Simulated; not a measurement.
# Relaxing random alloy of the zinc-blende GaP-GaAs line, x = 0.875 (64 atoms), part 3 of 3

Aim: bring random alloy of the zinc-blende GaP-GaAs line, x = 0.875 (64 atoms) to a nearby minimum of the energy and see what moves.

Kohn-Sham DFT, PBE, PAW (set soft_2), plane waves.

The cell: 32 Ga, 28 As and 4 P. The host structure and its lattice constant were typed by rule, without a check against the phase diagram. Only the Γ point is sampled in the main run, in a cell whose shortest periodic width is 11 Å.

So far. Step 3 (Cell and atoms relaxed): The relaxation changed the energy by -10.7 meV/atom, and atoms moved by 0.054 Å r.m.s., 0.14 Å at most. Step 6 (K-mesh 2×2×2): Forces differ from those of the single point at the relaxed geometry by 7.6 meV/Å r.m.s.; the energy by -92 meV/atom, the pressure by -0.14 GPa and the gap by +0.015 eV. It took 5.4 min and 8 cycles; the reference's time can't be set against it, since the two runs asked for unlike analyses.

### 7. Functional HSE06

HSE06 mixes in a quarter of exact exchange at short range, which counters self-interaction, at a higher cost.

This step: Kohn-Sham DFT, HSE06, PAW (set soft_2), plane waves.

input.yaml reads:

```yaml
crystal:
  lattice:
    - [11.4344, -5.0e-05, 0.00046]
    - [-5.0e-05, 11.43482, 0.00016]
    - [0.00046, 0.00016, 11.43474]
  atoms:
    [... the 64 atom lines of step 5 ...]
kpoints:
  mp_grid: { grid: [1, 1, 1] }
hamiltonian:
  xc: hse06
scf:
  occupations: { method: fermi_dirac, width: 0.025 }
output:
  forces: true
  stress: true
  populations: true
  dos:
    method: { smearing: { sigma: 0.08 } }
    de: 0.05
    projected: { site_lists: { As: [As], Ga: [Ga], P: [P] } }
  eigenvalues: true
```

Command:

```sh
$ dft run input.yaml --threads 4 --pin off --max-ram 8192MiB --backend cpu --events-out ev --progress --plain --runs-dir out
```

Numbers of over 12 decimals in the logs are rounded to 6 here.

Log:

```text
Warning: output.stress: scf.convergence.dr2_threshold = 1e-7 eV (the SCF's general default) is looser than the 1.6e-9 eV advised for a printed stress (1e-10 eV for each atom of the cell: 64, of which 16 are counted). What an SCF threshold leaves in a stress goes as its square root, and in the free energy as the threshold itself, and one threshold admits the most on a small cell: [...]
Warning: output.stress: scf.exx.energy_threshold = 1e-6 eV is looser than the 1.6e-7 eV advised for a stress under a hybrid functional (1e-8 eV for each atom of the cell: 64, of which 16 are counted). Every SCF of the exchange loop can meet its threshold on dr2 while the loop round them stops early: [...]
exact exchange: scf.exx.singularity resolves to wigner_seitz, which cuts the screened interaction at the faces of the exchange supercell's Wigner-Seitz cell, so that each pair interacts once, at the shortest of its separations (the periodic images that this leaves out come, [...]
[...]
Crystal: 64 atoms, lattice volume = 1495.096 Å³
Basis set: ecut = 420 eV, 29279 PW (Γ), exchange–correlation on 160×160×160 points (8 copies of the dense FFT grid, shifted against one another)
Bands: 514, of which v1, the nominal top of the filled ones, is band 428 counted from 1 (427 counted from 0)
Symmetry: 1 space group operations
[...]
k-points: 1
[...]
SCF iter   1: F=—  HF=-260068.068684 eV  |F-HF|=—  |Δ(HF+E_count)|=         —  Δρ=1.86e-3  dr2=2.65e-2  ethr=1.77e-3  ⟨swp⟩=19.0  Hψ=2028  notcnv=0
[...]
SCF iter   6: F=-260068.079543 eV  HF=-260068.079546 eV  |F-HF|=3.26e-6  |Δ(HF+E_count)|=   5.77e-6  Δρ=1.91e-5  dr2=7.59e-6  ethr=8.04e-10  ⟨swp⟩=5.0  Hψ=2472  notcnv=0  defer=18
SCF 1 stopped early in 6 iterations: F = -260068.079543 eV  dr2 = 7.59e-6
[...]
the semilocal start has a gap of 0.292 eV: under exact exchange another state, often on complex orbitals, can lie lower than the one that it leads to. A single point with scf.lower_state_search: full and scf.eigensolver.gamma_real: false can look for it
[...]
Exchange kernel: α = 0.2500, screened, ω = 0.2079 Å⁻¹, Wigner–Seitz truncation, v(0) = 962.9000 eV·Å³, q-mesh 1×1×1, nearest image of the exchange supercell L = 11.43 Å, pair-density grid 50×50×50, without the augmentation charges, whose exchange is taken in its separable form (sized by the pseudopotential files, [...]
Frozen-core exchange: fock
SCF iter   1: F=—  HF=-260121.995078 eV  |F-HF|=—  |Δ(HF+E_count)|=         —  Δρ=1.26e-2  dr2=9.18e-1  ethr=8.86e-9  ⟨swp⟩=16.0  Hψ=3321  notcnv=0
[...]
SCF iter   8: F=—  HF=-260121.685426 eV  |F-HF|=—  |Δ(HF+E_count)|=   7.25e-3  Δρ=2.27e-4  dr2=5.98e-4  ethr=8.86e-9  ⟨swp⟩=5.0  Hψ=1842  notcnv=0
SCF iter   9: F=-260121.685128 eV  HF=-260121.685140 eV  |F-HF|=1.21e-5  |Δ(HF+E_count)|=   2.87e-4  Δρ=3.08e-5  dr2=2.16e-5  ethr=8.86e-9  ⟨swp⟩=4.0  Hψ=1421  notcnv=0
SCF 2 stopped early in 9 iterations: F = -260121.685128 eV  dr2 = 2.16e-5
  Residual-converged pass: ⟨swp⟩=4.0  Hψ=1242  notcnv=0  max |occ|·‖R‖ = 6.4e-6 eV (tolerance 6.7e-6 eV)  dr2=2.16e-5  dr2_onsite=4.43e-6  max |Δocc| = 5.0e-16
hybrid outer 1: dexx = +3.474e-1 eV, tail = 1.60e-3 eV
[...]
Frozen-core exchange: fock
SCF iter   1: F=—  HF=-260121.685726 eV  |F-HF|=—  |Δ(HF+E_count)|=         —  Δρ=6.30e-5  dr2=7.35e-5  ethr=9.35e-7  ⟨swp⟩=11.0  Hψ=1329  notcnv=0
[...]
SCF iter   8: F=—  HF=-260121.685771 eV  |F-HF|=—  |Δ(HF+E_count)|=   3.86e-8  Δρ=5.47e-7  dr2=1.64e-8  ethr=3.59e-12 (applied; sched 1.00e-12)  ⟨swp⟩=10.0  Hψ=1138  notcnv=0
SCF iter   9: F=-260121.685771 eV  HF=-260121.685771 eV  |F-HF|=2.97e-9  |Δ(HF+E_count)|=   3.09e-9  Δρ=1.60e-7  dr2=3.18e-9  ethr=3.79e-12 (applied; sched 1.00e-12)  ⟨swp⟩=3.0  Hψ=975  notcnv=0
SCF 3 converged in 9 iterations: F = -260121.685771 eV  dr2 = 3.18e-9
[...]
hybrid outer 2: dexx = +3.833e-5 eV, tail = 6.97e-7 eV, Δε = 2.90e-3 eV (about 8.68e-5 eV left of the loop's levels), ΔF = 5.85e-3 eV/Å (tail 8.54e-4)
[...]
Frozen-core exchange: fock
SCF iter   1: F=—  HF=-260121.685768 eV  |F-HF|=—  |Δ(HF+E_count)|=         —  Δρ=1.85e-6  dr2=7.21e-8  ethr=4.07e-10  ⟨swp⟩=20.0  Hψ=1668  notcnv=12
[...]
SCF iter   3: F=-260121.685768 eV  HF=-260121.685768 eV  |F-HF|=3.84e-9  |Δ(HF+E_count)|=   3.30e-8  Δρ=5.30e-7  dr2=5.86e-9  ethr=3.77e-12 (applied; sched 2.17e-12)  ⟨swp⟩=5.0  Hψ=1151  notcnv=0  defer=28
SCF 4 converged in 3 iterations: F = -260121.685768 eV  dr2 = 5.86e-9
[...]
hybrid SCF converged: 3 outer / 21 inner (+6 warm-up), last move |dexx| = 3.51e-8 eV, tail = 1.29e-8 eV
Stability not checked: this state was not tested for a lower state beside it, because the functional holds exact exchange (a hybrid, or Hartree-Fock), whose exchange loop this test does not read (fock_operator; see scf.lower_state_search)
Free energy (F): -260121.685768 eV
Frozen-core exchange: fock
[...]
Internal energy: -260121.685768 eV  (E = F + TS)
E sigma→0 (E₀):  -260121.685768 eV
Fermi energy:    7.694077 eV
[...]
Σ components = -260121.685768   (vs F -260121.685768, Δ=0.00e0)
--- Forces (eV/Å), atoms counted from 1 ---
  atom   1  Ga     0.03964566    -0.00170490     0.00001430
  atom   2  As    -0.00047007     0.01334809     0.00534197
  atom   3  Ga    -0.00116298    -0.00242180    -0.00106470
  atom   4  As     0.00061938     0.00224854    -0.00576669
[...]
atom  64  As     0.00651079    -0.00025074    -0.00092038
  max |Σ_I F_I| component: 8.58e-5 eV/Å
--- Stress (GPa, compression-positive) ---
       -2.080491       0.001874      -0.002120
        0.001874      -2.088340      -0.000791
       -0.002120      -0.000791      -2.084556
  P = ⅓ Tr σ = -2.0845 GPa (-20.845 kbar)
--- Band table (eV) ---
[...]
--- Löwdin populations: 64 sites ---
  site symbol       q [e]
     0     Ga     12.8693
     1     As     15.0875
     2     Ga     12.8824
[...]
63     As     15.0846
  spilling = 0.001546 (of n_electrons = 856.000000)
```

Run time: 10 min. Hardware: 4 threads of Intel Xeon at 2.70GHz, shared host; peak memory 5.5 GiB.

The program notes that the gap was narrow in the semilocal warm-up, the exchange threshold is loose for the stress and the SCF threshold is loose for the stress.

Geometry and reference: those of the single point at the relaxed geometry.

Forces differ from those of the single point at the relaxed geometry by 10 meV/Å r.m.s.; the pressure by -2.1 GPa and the gap by +0.93 eV. It took 10 min and 27 cycles; the reference's time can't be set against it, since the two runs asked for unlike analyses.

Read from the output:

```
free energy                                      : -260121.6858 eV
free energy per atom                             : -4064.4013 eV/atom
SCF cycles                                       : 27
pressure                                         : -2.084 GPa
r.m.s. force component                           : 0.01037 eV/Å
longest force                                    : 0.04436 eV/Å
Fermi energy                                     : 7.694 eV
gap (highest filled to lowest empty level) : 1.22 eV
spilling of the projection                       : 0.001546
```

Löwdin charges by element (they lack the spilled electrons, 0.021 e an atom on average):

| element | coordination | atoms | mean charge (e) | spread | least | most |
| --- | --- | --- | --- | --- | --- | --- |
| As | all | 28 | -0.0851 | 0.0011 | -0.0875 | -0.0827 |
| Ga | all | 32 | 0.125 | 0.004 | 0.118 | 0.134 |
| P | all | 4 | -0.0728 | 7.0e-4 | -0.0737 | -0.0721 |

Density of states as counts of states in windows of 1 eV (from the Fermi level), total and the larger projections:

| from (eV) | to (eV) | total | As p | Ga p | Ga s | P p | As s |
| --- | --- | --- | --- | --- | --- | --- | --- |
| -14 | -13 | 12.0 | 0.4 | 2.4 | 2.6 | 0.1 | 5.8 |
| -13 | -12 | 32.0 | 0.8 | 6.7 | 4.7 | 0.1 | 17.0 |
| -12 | -11 | 18.0 | 0.0 | 4.8 | 0.0 | 0.0 | 11.0 |
| -11 | -8 | 0.0 | 0.0 | 0.0 | 0.0 | 0.0 | 0.0 |
| -8 | -7 | 26.0 | 10.0 | 1.5 | 12.4 | 1.7 | 0.2 |
| -7 | -6 | 24.0 | 8.9 | 2.2 | 8.6 | 1.4 | 2.2 |
| -6 | -5 | 0.0 | 0.0 | 0.0 | 0.0 | 0.0 | 0.0 |
| -5 | -4 | 42.1 | 19.6 | 11.0 | 4.4 | 4.3 | 2.0 |
| -4 | -3 | 29.9 | 16.5 | 11.0 | 0.5 | 1.5 | 0.1 |
| -3 | -2 | 25.7 | 14.9 | 7.5 | 0.0 | 3.0 | 0.0 |
| -2 | -1 | 38.3 | 25.8 | 10.0 | 0.0 | 2.2 | 0.0 |
| -1 | 0 | 6.0 | 4.7 | 0.8 | 0.0 | 0.5 | 0.0 |
| 0 | 1 | 2.2 | 0.0 | 0.1 | 1.2 | 0.0 | 0.7 |
| 1 | 2 | 20.0 | 2.9 | 6.1 | 5.1 | 0.5 | 2.9 |
| 2 | 3 | 34.7 | 7.0 | 13.3 | 8.1 | 1.0 | 2.6 |
| 3 | 4 | 18.4 | 3.3 | 7.9 | 2.0 | 0.5 | 1.9 |
| 4 | 5 | 40.1 | 11.4 | 15.2 | 4.5 | 1.9 | 0.0 |

Between -26 and -14 eV lie 322 more states.

The stored curve holds about 576 of the 856 electrons; the rest, give or take the few that broadening carries across the Fermi level, lie in deeper levels below its range.

The levels nearest the highest filled one (over half full), pooled over k-points and spins:

| level less the highest filled one (eV) | occupation |
| --- | --- |
| -1.11 | 2 |
| -1.10 | 2 |
| -1.10 | 2 |
| -0.0118 | 2 |
| -0.0056 | 2 |
| 0 | 2 |
| 1.22 | 0 |
| 1.70 | 0 |
| 1.71 | 0 |
| 1.71 | 0 |
| 1.72 | 0 |
| 2.12 | 0 |

### 8. Functional r2SCAN (500 eV)

The meta-GGA r2SCAN uses the kinetic energy density as well as the density and its gradient. Besides, the cutoff goes from 420 to 500 eV.

This step: Kohn-Sham DFT, r2SCAN, PAW (set soft_2), plane waves.

Edit input.yaml of step 7 so:

```diff
@@ -10,3 +10,3 @@
 hamiltonian:
-  xc: hse06
+  xc: r2scan
 scf:
```

Log:

```text
[...]
Crystal: 64 atoms, lattice volume = 1495.096 Å³
Basis set: ecut = 500 eV, 37993 PW (Γ), exchange–correlation on 360×360×360 points (64 copies of the dense FFT grid, shifted against one another)
Bands: 514, of which v1, the nominal top of the filled ones, is band 428 counted from 1 (427 counted from 0)
Symmetry: 1 space group operations
[...]
k-points: 1
[...]
SCF iter   1: F=—  HF=-260556.615433 eV  |F-HF|=—  |Δ(HF+E_count)|=         —  Δρ=9.42e-3  dr2=5.50e-1  dr2_τ=1.50e-1  ethr=1.77e-3  ⟨swp⟩=6.0  Hψ=1881  notcnv=0  defer=3
[...]
SCF iter   8: F=—  HF=-260556.928076 eV  |F-HF|=—  |Δ(HF+E_count)|=   3.63e-7  Δρ=4.79e-6  dr2=1.03e-6  dr2_τ=9.84e-9  ethr=4.89e-10  ⟨swp⟩=3.0  Hψ=920  notcnv=0  defer=81
SCF iter   9: F=-260556.928076 eV  HF=-260556.928076 eV  |F-HF|=1.77e-8  |Δ(HF+E_count)|=   1.90e-7  Δρ=1.90e-6  dr2=6.43e-8  dr2_τ=6.43e-10  ethr=1.17e-11  ⟨swp⟩=12.0  Hψ=3668  notcnv=0
SCF 1 converged in 9 iterations: F = -260556.928076 eV  dr2 = 6.43e-8
[...]
SCF converged after 9 iterations
Free energy (F): -260556.928076 eV
[...]
Internal energy: -260556.928076 eV  (E = F + TS)
E sigma→0 (E₀):  -260556.928076 eV
Entropy (-TS):   -0.000001 eV (-0.000 meV/atom)
Fermi energy:    7.657160 eV
[...]
Σ components = -260556.928076   (vs F -260556.928076, Δ=0.00e0)
--- Forces (eV/Å), atoms counted from 1 ---
  atom   1  Ga     0.04215728    -0.00342818     0.00037786
  atom   2  As    -0.00022952     0.01640788     0.00649186
  atom   3  Ga    -0.00166292    -0.00372905    -0.00185866
  atom   4  As    -0.00014960     0.00165194    -0.00782901
[...]
atom  64  As     0.00733983     0.00047177    -0.00142775
  max |Σ_I F_I| component: 4.63e-6 eV/Å
--- Stress (GPa, compression-positive) ---
       -2.649247       0.001915      -0.001814
        0.001915      -2.654724      -0.000813
       -0.001814      -0.000813      -2.651054
  P = ⅓ Tr σ = -2.6517 GPa (-26.517 kbar)
--- Band table (eV) ---
[...]
--- Löwdin populations: 64 sites ---
  site symbol       q [e]
     0     Ga     12.8813
     1     As     15.0837
     2     Ga     12.8843
[...]
63     As     15.0811
  spilling = 0.001598 (of n_electrons = 856.000000)
```

Run time: 63 s. Hardware: 4 threads; peak memory 4.8 GiB.

Geometry and reference: those of the single point at the relaxed geometry.

Forces differ from those of the single point at the relaxed geometry by 12 meV/Å r.m.s.; the pressure by -2.7 GPa and the gap by +0.48 eV. It took 63 s and 9 cycles; the reference's time can't be set against it, since the two runs asked for unlike analyses.

### 9. Functional PBEsol

PBEsol restores the gradient expansion of exchange for slowly varying densities and usually gives shorter bonds in solids than PBE.

This step: Kohn-Sham DFT, PBEsol, PAW (set soft_2), plane waves.

Edit input.yaml of step 8 so:

```diff
@@ -10,3 +10,3 @@
 hamiltonian:
-  xc: r2scan
+  xc: pbesol
 scf:
```

Log:

```text
[...]
Crystal: 64 atoms, lattice volume = 1495.096 Å³
Basis set: ecut = 420 eV, 29279 PW (Γ), exchange–correlation on 160×160×160 points (8 copies of the dense FFT grid, shifted against one another)
Bands: 514, of which v1, the nominal top of the filled ones, is band 428 counted from 1 (427 counted from 0)
Symmetry: 1 space group operations
[...]
k-points: 1
[...]
SCF iter   1: F=—  HF=-257521.182207 eV  |F-HF|=—  |Δ(HF+E_count)|=         —  Δρ=1.27e-3  dr2=4.29e-2  ethr=1.77e-3  ⟨swp⟩=6.0  Hψ=1755  notcnv=0  defer=20
[...]
SCF iter   7: F=—  HF=-257521.124799 eV  |F-HF|=—  |Δ(HF+E_count)|=   1.40e-6  Δρ=3.27e-6  dr2=3.28e-7  ethr=5.79e-10  ⟨swp⟩=3.0  Hψ=896  notcnv=0  defer=75
SCF iter   8: F=-257521.124799 eV  HF=-257521.124799 eV  |F-HF|=2.68e-8  |Δ(HF+E_count)|=   1.58e-8  Δρ=9.91e-7  dr2=3.19e-8  ethr=1.17e-11  ⟨swp⟩=17.0  Hψ=3529  notcnv=0
SCF 1 converged in 8 iterations: F = -257521.124799 eV  dr2 = 3.19e-8
[...]
SCF converged after 8 iterations
Free energy (F): -257521.124799 eV
[...]
Internal energy: -257521.113333 eV  (E = F + TS)
E sigma→0 (E₀):  -257521.119066 eV
Entropy (-TS):   -0.011466 eV (-0.179 meV/atom)
Fermi energy:    7.502681 eV
[...]
Σ components = -257521.124799   (vs F -257521.124799, Δ=0.00e0)
--- Forces (eV/Å), atoms counted from 1 ---
  atom   1  Ga     0.01905126    -0.00258657     0.00043260
  atom   2  As    -0.00117283     0.00725817     0.00320838
  atom   3  Ga    -0.00090784    -0.00227067    -0.00129670
  atom   4  As     0.00157628     0.00012097    -0.00366517
[...]
atom  64  As     0.00282315     0.00178025    -0.00077570
  max |Σ_I F_I| component: 5.77e-6 eV/Å
--- Stress (GPa, compression-positive) ---
       -2.804644       0.002170      -0.000229
        0.002170      -2.808143      -0.000447
       -0.000229      -0.000447      -2.806022
  P = ⅓ Tr σ = -2.8063 GPa (-28.063 kbar)
--- Band table (eV) ---
[...]
--- Löwdin populations: 64 sites ---
  site symbol       q [e]
     0     Ga     12.9324
     1     As     15.0352
     2     Ga     12.9359
[...]
63     As     15.0332
  spilling = 0.001426 (of n_electrons = 856.000000)
```

Wall time 40 s (4 threads); peak memory 2.4 GiB; 2.3 min of CPU time.

Geometry and reference: those of the single point at the relaxed geometry.

Forces differ from those of the single point at the relaxed geometry by 5.6 meV/Å r.m.s.; the pressure by -2.8 GPa and the gap by -0.073 eV.

### 10. The ladder side by side

Each row is set against the single point at the relaxed geometry (Kohn-Sham DFT, PBE, PAW (set soft_2), plane waves; r.m.s. force component 7.0e-4 eV/Å). Energies are set beside the reference only for runs with its functional, potentials and electron count. Times are for 4 threads of Intel Xeon at 2.70GHz, shared host. The reference's time includes grids, which some other runs skip.

| run | Δ force, r.m.s. (meV/Å) | Δ energy (meV/atom) | Δ pressure (GPa) | Δ gap (eV) | cycles | time | host memory (GiB) |
| --- | --- | --- | --- | --- | --- | --- | --- |
| reference | - | - | - | - | 9 | 41 s | 2.4 |
| k-mesh 2×2×2 | 7.63 | -91.9 | -0.138 | 0.0149 | 8 | 5.4 min | 5.9 |
| functional HSE06 | 10.4 | - | -2.09 | 0.932 | 27 | 10 min | 5.5 |
| functional r2SCAN (500 eV) | 11.5 | - | -2.65 | 0.483 | 9 | 63 s | 4.8 |
| functional PBEsol | 5.58 | - | -2.81 | -0.0735 | 8 | 40 s | 2.4 |

### 11. Results

* energy change in the relaxation: -10.7 meV/atom
* r.m.s. displacement: 0.054 Å
* largest displacement: 0.138 Å
* free energy per atom: -4063.5632 eV/atom
* density: 4.946 g/cm³
* pressure: 0.002488 GPa
* r.m.s. force component: 0.0007 eV/Å
* gap (highest filled to lowest empty level): 0.2879 eV
* wall time of the 7 DFT runs: 21 min

What this shows: Relaxation lowers the energy by 10.7 meV/atom and moves atoms by 0.054 Å r.m.s.; the r.m.s. force component goes from 0.27 to 7.0e-4 eV/Å. Displacements are taken in the final cell, so they leave out its strain. By the final cutoffs no bond was broken or made. The cell shrank by 0.1 % in volume. From the first step to the last the energy fell by 0.685 eV, across changes of basis, and the largest move was 0.14 Å (Ga11). The Ga-P bonds change most in mean length: from 2.482 Å (spread 0.032) to 2.420 Å (spread 0.007). Counting bonds as in the table, all As atoms have 4, all Ga atoms have 4 and all P atoms have 4 bonded neighbours. Filled and empty levels are parted by 0.288 eV (at Γ alone); a semilocal functional tends to put such gaps too low.

Among the changes of functional, dispersion, potentials or spin set against this reference, functional r2SCAN (500 eV) moves the forces most, by 12 meV/Å r.m.s. The gap changes by +0.93 eV with HSE06.

[Logs are printed without paths, hosts, clocks, repeated set-up lines and the standing remarks that a program may print on its own settings, such as how far it seeks lower states.]

[Hosts, paths, dates, database ids (printed as entryN), source tags and the programs' standing remarks are cut or masked in the printed files.]
